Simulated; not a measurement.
# SrS (001) on TaN(001): work function and capacitance, part 3 of 5

Wanted: Δφ, ε and EOT of SrS (001) on TaN(001).

Plane-wave DFT, LDA, built-in PAW.

So far, work function, upper face (eV): step 2 (the bare metal) 3.60; step 3 (18 atoms, units 1) 2.35.

## (6) Film on the metal, relaxed, 20 atoms, units 2

System of this step: 2 units of SrS (001) on TaN(001). The cell holds 20 atoms: 8 Ta, 8 N, 2 Sr and 2 S. Cell: a = 4.257 Å, b = 4.257 Å, c = 30.509 Å, α = 90.0°, β = 90.0°, γ = 90.0°. Regions: metal, 16 atoms (8 Ta and 8 N); film, 4 atoms (2 Sr and 2 S). Vacuum lies along c.

The next thickness, treated alike, to see whether the work function has settled and what the added layers screen.

File input.yaml:

```yaml
crystal:
  lattice:
    - [4.25678282, 0.0, 0.0]
    - [0.0, 4.25678282, 0.0]
    - [0.0, 0.0, 30.5091153247]
  atoms:
    - { symbol: Ta, position: [0.0, 0.5, 0.2949938044] }
    - { symbol: Ta, position: [0.5, 0.0, 0.2949938044] }
    - { symbol: "N", position: [0.0, 0.0, 0.2949938044] }
    - { symbol: "N", position: [0.5, 0.5, 0.2949938044] }
    - { symbol: Ta, position: [0.0, 0.0, 0.3672303066] }
    - { symbol: Ta, position: [0.5, 0.5, 0.3672303066] }
    - { symbol: "N", position: [0.0, 0.5, 0.3672303066] }
    - { symbol: "N", position: [0.5, 0.0, 0.3672303066] }
    - { symbol: Ta, position: [0.0, 0.5, 0.4394668088] }
    - { symbol: Ta, position: [0.5, 0.0, 0.4394668088] }
    - { symbol: "N", position: [0.0, 0.0, 0.4394668088] }
    - { symbol: "N", position: [0.5, 0.5, 0.4394668088] }
    - { symbol: Ta, position: [0.0, 0.0, 0.5117033109] }
    - { symbol: Ta, position: [0.5, 0.5, 0.5117033109] }
    - { symbol: "N", position: [0.0, 0.5, 0.5117033109] }
    - { symbol: "N", position: [0.5, 0.0, 0.5117033109] }
    - { symbol: Sr, position: [0.5, 0.5, 0.6063471565] }
    - { symbol: S, position: [0.0, 0.0, 0.6063471565] }
    - { symbol: Sr, position: [0.0, 0.0, 0.7050061956] }
    - { symbol: S, position: [0.5, 0.5, 0.7050061956] }
kpoints:
  mp_grid: { grid: [8, 8, 1] }
hamiltonian:
  xc: lda
scf:
  occupations: { method: fermi_dirac, width: 0.1 }
  convergence: { dr2_threshold: 1.0e-09 }
efield:
  axis: 3
  dipole_correction: true
  ramp_position: 0.97
  ramp_width: 0.06
relax:
  f_tol: 0.01
  max_steps: 90
  constraints: [{ sites: [0, 1, 2, 3, 4, 5, 6, 7] }]
output:
  dos: { projected: true, e_range: [-8, 6] }
  bader: true
  write_potential: true
  write_density: true
  volumetric_format: npy
  elf: true
```

Started as:

```console
> dft run input.yaml --threads 4 --pin off --max-ram 12288MiB --backend cpu --events-out ev --progress --plain --runs-dir out
```

Numbers of over 12 decimals in the logs are rounded to 6 here.

The program printed:

```text
[...]
Crystal: 20 atoms, lattice volume = 552.831 Å³
Basis set: ecut = 420 eV, 10741 PW (Γ)
Bands: 108, of which v1, the nominal top of the filled ones, is band 88 counted from 1 (87 counted from 0)
Symmetry: 8 space group operations
[...]
k-points: 15 of 64
[...]
SCF iter   1: F=—  HF=-89101.613909 eV  |F-HF|=—  |Δ(HF+E_count)|=         —  Δρ=1.08e-2  dr2=4.14e0  ethr=1.77e-3  p=0.132 e·Å  D=4.33e-2 V/Å  ΔV_dip=-1.32 eV  dr2_dipole=1.04e0  V_vac-E_F(+/−)=2.69/4.02 eV  ⟨swp⟩=16.2  Hψ=10753  notcnv=0  defer=4
[...]
SCF iter  12: F=-89101.403637 eV  HF=-89101.403637 eV  |F-HF|=1.46e-11  |Δ(HF+E_count)|=   2.11e-9  Δρ=1.22e-7  dr2=1.82e-10  ethr=1.00e-12  p=0.161 e·Å  D=5.28e-2 V/Å  ΔV_dip=-1.61 eV  dr2_dipole=2.80e-11  V_vac-E_F(+/−)=2.46/4.08 eV  ⟨swp⟩=14.1  Hψ=12572  notcnv=0
SCF 1 converged in 12 iterations: F = -89101.403637 eV  dr2 = 1.82e-10
[...]
relax step   1: F+E_penalty+E_count = -89101.40363729 eV  Δ(F+E_penalty+E_count) = +0.000e0 eV  max|allowed force component| = 4.298e0 eV/Å  Δτ_max = 0.0000 Å  (12 SCF iters, accepted)
[...]
SCF iter  12: F=-89102.158512 eV  HF=-89102.158512 eV  |F-HF|=1.75e-10  |Δ(HF+E_count)|=  2.04e-10  Δρ=1.21e-7  dr2=1.13e-10  ethr=1.00e-12  p=0.195 e·Å  D=6.37e-2 V/Å  ΔV_dip=-1.94 eV  dr2_dipole=9.92e-12  V_vac-E_F(+/−)=2.20/4.14 eV  ⟨swp⟩=15.5  Hψ=13144  notcnv=0
SCF 2 converged in 12 iterations: F = -89102.158512 eV  dr2 = 1.13e-10
[...]
relax step   2: F+E_penalty+E_count = -89102.15851160 eV  Δ(F+E_penalty+E_count) = -7.549e-1 eV  max|allowed force component| = 7.456e-1 eV/Å  Δτ_max = 0.1945 Å  (12 SCF iters, accepted)
SCF iter   1: F=—  HF=-89102.325775 eV  |F-HF|=—  |Δ(HF+E_count)|=         —  Δρ=4.54e-3  dr2=5.19e-1  ethr=2.68e-3  p=0.195 e·Å  D=6.37e-2 V/Å  ΔV_dip=-1.94 eV  dr2_dipole=1.05e-1  V_vac-E_F(+/−)=2.22/4.17 eV  ⟨swp⟩=5.4  Hψ=3454  notcnv=0
[...]
SCF iter  11: F=-89102.281381 eV  HF=-89102.281381 eV  |F-HF|=3.06e-10  |Δ(HF+E_count)|=  3.93e-10  Δρ=1.57e-7  dr2=5.02e-10  ethr=1.00e-12  p=0.184 e·Å  D=6.02e-2 V/Å  ΔV_dip=-1.84 eV  dr2_dipole=3.61e-11  V_vac-E_F(+/−)=2.33/4.17 eV  ⟨swp⟩=10.3  Hψ=10608  notcnv=0
SCF 3 converged in 11 iterations: F = -89102.281381 eV  dr2 = 5.02e-10
relax step   3: F+E_penalty+E_count = -89102.28138085 eV  Δ(F+E_penalty+E_count) = -1.229e-1 eV  max|allowed force component| = 3.052e-1 eV/Å  Δτ_max = 0.1005 Å  (11 SCF iters, accepted)
[...]
relax step   4: F+E_penalty+E_count = -89102.30295636 eV  Δ(F+E_penalty+E_count) = -2.158e-2 eV  max|allowed force component| = 1.059e-1 eV/Å  Δτ_max = 0.0563 Å  (10 SCF iters, accepted)
[...]
relax step   5: F+E_penalty+E_count = -89102.30424284 eV  Δ(F+E_penalty+E_count) = -1.286e-3 eV  max|allowed force component| = 3.548e-2 eV/Å  Δτ_max = 0.0119 Å  (9 SCF iters, accepted)
SCF iter   1: F=—  HF=-89102.304608 eV  |F-HF|=—  |Δ(HF+E_count)|=         —  Δρ=2.75e-4  dr2=1.22e-3  ethr=1.87e-6  p=0.175 e·Å  D=5.71e-2 V/Å  ΔV_dip=-1.74 eV  dr2_dipole=3.53e-5  V_vac-E_F(+/−)=2.42/4.16 eV  ⟨swp⟩=3.6  Hψ=3256  notcnv=0
[...]
SCF iter   9: F=-89102.304587 eV  HF=-89102.304587 eV  |F-HF|=1.46e-11  |Δ(HF+E_count)|=  4.51e-10  Δρ=8.76e-8  dr2=1.24e-10  ethr=1.00e-12  p=0.176 e·Å  D=5.76e-2 V/Å  ΔV_dip=-1.76 eV  dr2_dipole=9.99e-12  V_vac-E_F(+/−)=2.40/4.15 eV  ⟨swp⟩=9.9  Hψ=10273  notcnv=0
SCF 6 converged in 9 iterations: F = -89102.304587 eV  dr2 = 1.24e-10
relax step   6: F+E_penalty+E_count = -89102.30458729 eV  Δ(F+E_penalty+E_count) = -3.445e-4 eV  max|allowed force component| = 9.324e-3 eV/Å  Δτ_max = 0.0059 Å  (9 SCF iters, accepted)
[...]
SCF converged after 9 iterations
Free energy (F): -89102.304587 eV
[...]
Internal energy: -89102.064809 eV  (E = F + TS)
E sigma→0 (E₀):  -89102.184698 eV
Entropy (-TS):   -0.239779 eV (-11.989 meV/atom)
Fermi energy:    6.481633 eV
Dipole field:    D = 0.057591 V/Å  (p = 0.175949 e·Å, saw-weighted, corrected)
Work function:   Φ+ = 2.3970 eV   Φ− = 4.1541 eV
[...]
--- Forces (eV/Å), atoms counted from 1 ---
  atom   1  Ta     0.00000000     0.00000000     2.18116060
  atom   2  Ta     0.00000000     0.00000000     2.18116060
  atom   3  N      0.00000000     0.00000000    -1.30764601
  atom   4  N     -0.00000000     0.00000000    -1.34355230
  atom   5  Ta    -0.00000000     0.00000000    -0.96186119
  atom   6  Ta    -0.00000000     0.00000000    -1.24636825
  atom   7  N      0.00000000     0.00000000     0.25574996
  atom   8  N      0.00000000     0.00000000     0.25574996
  atom   9  Ta     0.00000000     0.00000000    -0.00932444
  atom  10  Ta     0.00000000     0.00000000    -0.00932444
  atom  11  N     -0.00000000     0.00000000    -0.00658086
  atom  12  N      0.00000000     0.00000000    -0.00640355
  atom  13  Ta     0.00000000     0.00000000     0.00733228
  atom  14  Ta    -0.00000000     0.00000000     0.00887485
  atom  15  N      0.00000000     0.00000000    -0.00009542
  atom  16  N     -0.00000000     0.00000000    -0.00009542
  atom  17  Sr    -0.00000000     0.00000000    -0.00478845
  atom  18  S      0.00000000     0.00000000    -0.00026646
  atom  19  Sr    -0.00000000     0.00000000     0.00357434
  atom  20  S      0.00000000     0.00000000     0.00210451
  max |Σ_I F_I| component: 6.00e-4 eV/Å
--- Band table (eV; the first three rows and the last of 15) ---
  k-point 0: bands = [... 84 lower, 3.8347, 3.8347, 4.2625, 4.2625, 5.2756, 5.2756, 5.6687, 6.5218, ... 16 higher]
  k-point 1: bands = [... 84 lower, 3.9688, 4.2930, 4.4556, 4.4659, 5.1039, 5.4724, 5.7825, 6.7193, ... 16 higher]
  k-point 2: bands = [... 84 lower, 4.4423, 4.7551, 5.1742, 5.2624, 5.6295, 5.9101, 6.2601, 6.3590, ... 16 higher]
  k-point 14: bands = [... 84 lower, 7.0894, 7.4408, 7.5692, 7.5692, 7.6381, 7.6760, 7.9790, 8.0467, ... 16 higher]
--- Relaxed structure (6 steps of the walk, 6 accepted, 0 SCFs on fresh bases) ---
  F+E_penalty+E_count = -89102.30458729 eV   max|allowed force component| = 9.324e-3 eV/Å
  atoms:
    - { symbol: Ta, position: [0.0, 0.5, 0.2949938044] }
    - { symbol: Ta, position: [0.5, 0.0, 0.2949938044] }
    - { symbol: N, position: [0.0, 0.0, 0.2949938044] }
    - { symbol: N, position: [0.5, 0.5, 0.2949938044] }
    - { symbol: Ta, position: [0.0, 0.0, 0.367230] }
    - { symbol: Ta, position: [0.5, 0.5, 0.367230] }
    - { symbol: N, position: [0.0, 0.5, 0.367230] }
    - { symbol: N, position: [0.5, 0.0, 0.367230] }
    - { symbol: Ta, position: [0, 0.5, 0.444201] }
    - { symbol: Ta, position: [0.5, 0.0, 0.444201] }
    - { symbol: N, position: [0, 0.0, 0.440319] }
    - { symbol: N, position: [0.5, 0.5, 0.439516] }
    - { symbol: Ta, position: [0, 0.0, 0.512685] }
    - { symbol: Ta, position: [0.5, 0.5, 0.507470] }
    - { symbol: N, position: [0, 0.5, 0.518770] }
    - { symbol: N, position: [0.5, 0.0, 0.518770] }
    - { symbol: Sr, position: [0.5, 0.5, 0.611363] }
    - { symbol: S, position: [0, 0.0, 0.606147] }
    - { symbol: Sr, position: [0, 0.0, 0.701532] }
    - { symbol: S, position: [0.5, 0.5, 0.705146] }
--- Bader charges: 20 sites ---
  site symbol  charge [e]  shift [e]
     0     Ta      1.7375     0.0004
     1     Ta      1.7375     0.0004
     2      N     -1.7560     0.0005
     3      N     -1.7583     0.0005
     4     Ta      1.8316     0.0003
     5     Ta      1.8448     0.0004
     6      N     -1.7653     0.0001
     7      N     -1.7653     0.0001
     8     Ta      1.6743     0.0005
     9     Ta      1.6743     0.0005
    10      N     -1.7929     0.0001
    11      N     -1.7571     0.0009
    12     Ta      1.8573     0.0002
    13     Ta      1.5682     0.0005
    14      N     -1.6733     0.0003
    15      N     -1.6733     0.0003
    16     Sr      1.3763     0.0000
    17      S     -1.3510     0.0001
    18     Sr      1.4395     0.0000
    19      S     -1.4484     0.0000
  estimated error of the sums over rays = 5.7e-4 e
```

The job ended after 4.6 min (4 threads of Arm Neoverse V1, shared host; peak memory 2 GiB).

Relaxation path:

```
step  energy less that of the first step (eV)  largest force component (eV/Å)
   1                                   0.0000                          4.2979
   2                                  -0.7549                          0.7456
   3                                  -0.8777                          0.3052
   4                                  -0.8993                          0.1059
   5                                  -0.9006                          0.0355
   6                                  -0.9010                          0.0093
```

The run keeps the 8 symmetry operations that it works with, so distortions that break them were not tested.

The atoms that moved most (Å):

```
atom     dx     dy      dz  length
 N16  0.000  0.000   0.216   0.216
 N15  0.000  0.000   0.216   0.216
Sr17  0.000  0.000   0.153   0.153
Ta10  0.000  0.000   0.144   0.144
 Ta9  0.000  0.000   0.144   0.144
Ta14  0.000  0.000  -0.129   0.129
Sr19  0.000  0.000  -0.106   0.106
Ta13  0.000  0.000   0.030   0.030
```

The relaxed structure:

```xyz
20
Lattice="4.2568 0.0000 0.0000 0.0000 4.2568 0.0000 0.0000 0.0000 30.5091" Properties=species:S:1:pos:R:3
Ta    0.0000    2.1284    9.0000
Ta    2.1284    0.0000    9.0000
N     0.0000    0.0000    9.0000
N     2.1284    2.1284    9.0000
Ta    0.0000    0.0000   11.2039
Ta    2.1284    2.1284   11.2039
N     0.0000    2.1284   11.2039
N     2.1284    0.0000   11.2039
Ta    0.0000    2.1284   13.5522
Ta    2.1284    0.0000   13.5522
N     0.0000    0.0000   13.4337
N     2.1284    2.1284   13.4092
Ta    0.0000    0.0000   15.6416
Ta    2.1284    2.1284   15.4824
N     0.0000    2.1284   15.8272
N     2.1284    0.0000   15.8272
Sr    2.1284    2.1284   18.6522
S     0.0000    0.0000   18.4930
Sr    0.0000    0.0000   21.4031
S     2.1284    2.1284   21.5134
```

This step gave:

```yaml
energy_at_zero_smearing: -89102.1847 eV
work_function_upper_face: 2.397 eV
work_function_lower_face: 4.154 eV
dipole_along_the_normal: 0.1759 e·Å
step_between_the_vacuum_levels: -1.757 eV
```

The density of states has structure finer than the step of the table below, so its rows give means over 0.25 eV, whole bins alone (the curve runs from -8 to 2 eV). Peaks (eV: height): -6.740: 18.2, -6.320: 17.1, -3.750: 18.1, -3.470: 19.5, -3.230: 23.5, 1.510: 18.4, 1.930: 22.3.

Table of density of states by energy, zero at the Fermi level; means over each step:

```
energy (eV)  density of states (states/eV a cell)
      -7.75                                  6.72
      -7.50                                  9.81
      -7.25                                  11.8
      -7.00                                  15.4
      -6.75                                  17.1
      -6.50                                  14.6
      -6.25                                  15.9
      -6.00                                  13.7
      -5.75                                  13.4
      -5.50                                  12.9
      -5.25                                  8.73
      -5.00                                  5.23
      -4.75                                  2.95
      -4.50                                  4.61
      -4.25                                  7.03
      -4.00                                  4.55
      -3.75                                  9.54
      -3.50                                  11.4
      -3.25                                  13.6
      -3.00                                  6.20
      -2.75                                  3.70
      -2.50                                  4.23
      -2.25                                  3.29
      -2.00                                  4.13
      -1.75                                  3.98
      -1.50                                  4.46
      -1.25                                  6.43
      -1.00                                  5.96
      -0.75                                  6.12
      -0.50                                  5.91
      -0.25                                  6.20
       0.00                                  7.46
       0.25                                  8.63
       0.50                                  9.26
       0.75                                  9.15
       1.00                                  11.1
       1.25                                  11.7
       1.50                                  14.6
       1.75                                  14.6
```

Projected DOS per atom over height of the atomic layer and energy from the Fermi level. Layers: Ta2N2 Ta2N2 Ta2N2 Ta2N2 SrS SrS from below.

Ten even steps from '0' (0.00 states/eV) to '9' (2.96 states/eV), each cell a mean:
```
322201
211100
111100
211100
111100
111100
111100
111100
000000
000000
000011
000069
000054
000042
000001
100100
311300
311400
332300
243200
133100
012000
```
Columns: height of the atomic layer (Å) from 9 to 21.5 (not evenly spaced); rows upwards: energy from the Fermi level (eV) from -7.95 to 1.95.

Electrostatic potential energy in the ca plane at fractional y = 0.000, with atoms of Ta and N and S and Sr within 0.2 Å of it. With pseudopotentials it is smooth inside the atoms' cores, unlike the true potential.

Ten even steps from '0' (-77 eV) to '9' (9 eV), each cell a mean:
```
25885103688425885202689965558998200178999999
78987546799878987546799986679998743689999999
88998888999888898888999999999999888899999999
46799878998645789878999999999999999999999999
03688425886301578623799999999999999999999999
02687204886200478511699999999999999999999999
24788657987423689855899999999999999999999999
67899888998767899988999999999999999999999999
88998767899888998767899998899999876789999999
57986324788657986424689975568998410379999999
04874002687303885101589855657997200068999999
```
Columns run along c (16.0 Å, from fractional 0.30 to 0.82 of the cell; values clipped at the 3rd and 97th percentile), rows up along a (4.3 Å). Atoms in or near the plane, at fractional coordinates: Ta at (0.37, 0.00), N at (0.37, 0.50), Ta at (0.44, 0.50), N at (0.44, 0.00), Ta at (0.51, 0.00), N at (0.52, 0.50), S at (0.61, 0.00), Sr at (0.70, 0.00).

Valence density in the ca plane at fractional y = 0.000, with atoms of Ta and N and S and Sr within 0.2 Å of it. It is the smooth field of the valence electrons, not physical close to the nuclei.

Values in e/Å³, 6 rows by 16 columns, each cell a mean:
```
0.3 2.1 0.7 3.2 1.4 1.6 1.2 2.1 2.6 0.3 0.8 0.8 0.3 1.9 1.2 0.0
0.2 1.1 0.4 0.8 0.4 0.8 0.8 0.5 0.7 0.1 0.3 0.3 0.1 0.3 0.2 0.0
0.9 3.9 1.2 2.5 1.0 2.7 2.8 1.1 2.4 0.2 0.1 0.1 0.0 0.0 0.0 0.0
0.7 3.4 0.9 1.9 0.8 2.3 2.4 0.9 1.8 0.2 0.1 0.1 0.0 0.1 0.0 0.0
0.2 0.8 0.4 1.0 0.5 0.6 0.6 0.7 0.9 0.2 0.5 0.4 0.1 0.6 0.3 0.0
0.4 2.6 0.9 3.7 1.7 2.0 1.5 2.5 3.1 0.3 0.8 0.8 0.3 2.1 1.4 0.0
```
Columns run along c (16.0 Å, from fractional 0.25 to 0.78 of the cell), rows up along a (4.3 Å). Atoms in or near the plane, at fractional coordinates: Ta at (0.29, 0.50), N at (0.29, 0.00), Ta at (0.37, 0.00), N at (0.37, 0.50), Ta at (0.44, 0.50), N at (0.44, 0.00), Ta at (0.51, 0.00), N at (0.52, 0.50), S at (0.61, 0.00), Sr at (0.70, 0.00).

ELF in the ca plane at fractional y = 0.000, with atoms of Ta and N and S and Sr within 0.2 Å of it. It is the smooth field of the valence electrons, not physical close to the nuclei.

Values, 6 rows by 16 columns, each cell a mean:
```
0.00 0.00 0.00 0.00 0.01 0.03 0.14 0.66 0.64 0.39 0.55 0.38 0.65 0.43 0.53 0.42
0.00 0.00 0.00 0.00 0.02 0.11 0.17 0.30 0.33 0.28 0.42 0.23 0.37 0.25 0.36 0.40
0.00 0.00 0.00 0.00 0.05 0.23 0.21 0.51 0.49 0.50 0.54 0.37 0.49 0.41 0.58 0.66
0.00 0.00 0.00 0.00 0.04 0.21 0.21 0.48 0.51 0.47 0.65 0.33 0.55 0.38 0.61 0.68
0.00 0.00 0.00 0.00 0.02 0.08 0.15 0.37 0.38 0.25 0.37 0.24 0.42 0.27 0.33 0.30
0.00 0.00 0.00 0.00 0.01 0.02 0.14 0.65 0.58 0.43 0.49 0.43 0.54 0.46 0.48 0.46
```
Columns run along c (16.0 Å, from fractional 0.03 to 0.56 of the cell), rows up along a (4.3 Å). Atoms in or near the plane, at fractional coordinates: Ta at (0.29, 0.50), N at (0.29, 0.00), Ta at (0.37, 0.00), N at (0.37, 0.50), Ta at (0.44, 0.50), N at (0.44, 0.00), Ta at (0.51, 0.00), N at (0.52, 0.50).

The relaxation took 6 steps and lowered the energy by 0.90 eV; the largest force on the free atoms ends at 0.0093 eV/Å.

The work function is now 2.40 eV, -1.21 eV from the bare metal.

## (7) Atoms held, 20 atoms, units 2, field 0.1 V/Å

File input.yaml:

```yaml
crystal:
  lattice:
    - [4.25678282, 0.0, 0.0]
    - [0.0, 4.25678282, 0.0]
    - [0.0, 0.0, 30.5091153247]
  atoms:
    - { symbol: Ta, position: [0.0, 0.5, 0.2949938044] }
    - { symbol: Ta, position: [0.5, 0.0, 0.2949938044] }
    - { symbol: "N", position: [0.0, 0.0, 0.2949938044] }
    - { symbol: "N", position: [0.5, 0.5, 0.2949938044] }
    - { symbol: Ta, position: [0.0, 0.0, 0.3672303066] }
    - { symbol: Ta, position: [0.5, 0.5, 0.3672303066] }
    - { symbol: "N", position: [0.0, 0.5, 0.3672303066] }
    - { symbol: "N", position: [0.5, 0.0, 0.3672303066] }
    - { symbol: Ta, position: [0.0, 0.5, 0.4442012832] }
    - { symbol: Ta, position: [0.5, 0.0, 0.4442012832] }
    - { symbol: "N", position: [0.0, 0.0, 0.4403187178] }
    - { symbol: "N", position: [0.5, 0.5, 0.4395157626] }
    - { symbol: Ta, position: [0.0, 0.0, 0.5126849399] }
    - { symbol: Ta, position: [0.5, 0.5, 0.5074695243] }
    - { symbol: "N", position: [0.0, 0.5, 0.5187698863] }
    - { symbol: "N", position: [0.5, 0.0, 0.5187698863] }
    - { symbol: Sr, position: [0.5, 0.5, 0.6113632507] }
    - { symbol: S, position: [0.0, 0.0, 0.6061466052] }
    - { symbol: Sr, position: [0.0, 0.0, 0.7015321028] }
    - { symbol: S, position: [0.5, 0.5, 0.7051463422] }
kpoints:
  mp_grid: { grid: [8, 8, 1] }
hamiltonian:
  xc: lda
scf:
  occupations: { method: fermi_dirac, width: 0.1 }
  convergence: { dr2_threshold: 1.0e-10 }
efield:
  axis: 3
  dipole_correction: true
  ramp_position: 0.97
  ramp_width: 0.06
  amplitude: 0.1
output:
  write_potential: true
  write_density: true
  volumetric_format: npy
```

The program printed:

```text
[...]
Crystal: 20 atoms, lattice volume = 552.831 Å³
Basis set: ecut = 420 eV, 10741 PW (Γ)
Bands: 108, of which v1, the nominal top of the filled ones, is band 88 counted from 1 (87 counted from 0)
Symmetry: 8 space group operations
[...]
k-points: 15 of 64
[...]
k-point 0: bands = [... 84 lower, 3.8349, 3.8349, 4.2306, 4.2306, 5.2415, 5.2415, 5.6287, 6.5196, ... 16 higher]
  k-point 1: bands = [... 84 lower, 3.9349, 4.2600, 4.4221, 4.4316, 5.0698, 5.4363, 5.7443, 6.6857, ... 16 higher]
  k-point 2: bands = [... 84 lower, 4.4089, 4.7209, 5.1402, 5.2285, 5.5952, 5.8675, 6.2289, 6.3253, ... 16 higher]
  k-point 14: bands = [... 84 lower, 7.0887, 7.4073, 7.5350, 7.5350, 7.6038, 7.6419, 7.9450, 8.0117, ... 16 higher]
[key lines of the parts left out:]
SCF converged after 18 iterations
Free energy (F): -89102.330106 eV
Fermi energy:    6.446798 eV
Dipole field:    D = 0.109428 V/Å  (p = 0.334318 e·Å, saw-weighted, corrected)
```

Elapsed: 88 s, on 4 threads; peak memory 1.9 GiB; 5.8 min of CPU time.

The dipole is 0.334 e·Å.

[end of part 3 of 5]

[Logs are printed without paths, hosts, clocks, repeated set-up lines and the standing remarks that a program may print on its own settings, such as how far it seeks lower states.]

[Hosts, paths, dates, database ids (printed as entryN), source tags and the programs' standing remarks are cut or masked in the printed files.]

[Maps of the electrostatic potential energy from the program leave out the sawtooth potential of an applied field or a dipole correction, so their vacuum need not be flat; planar profiles and work functions include it.]
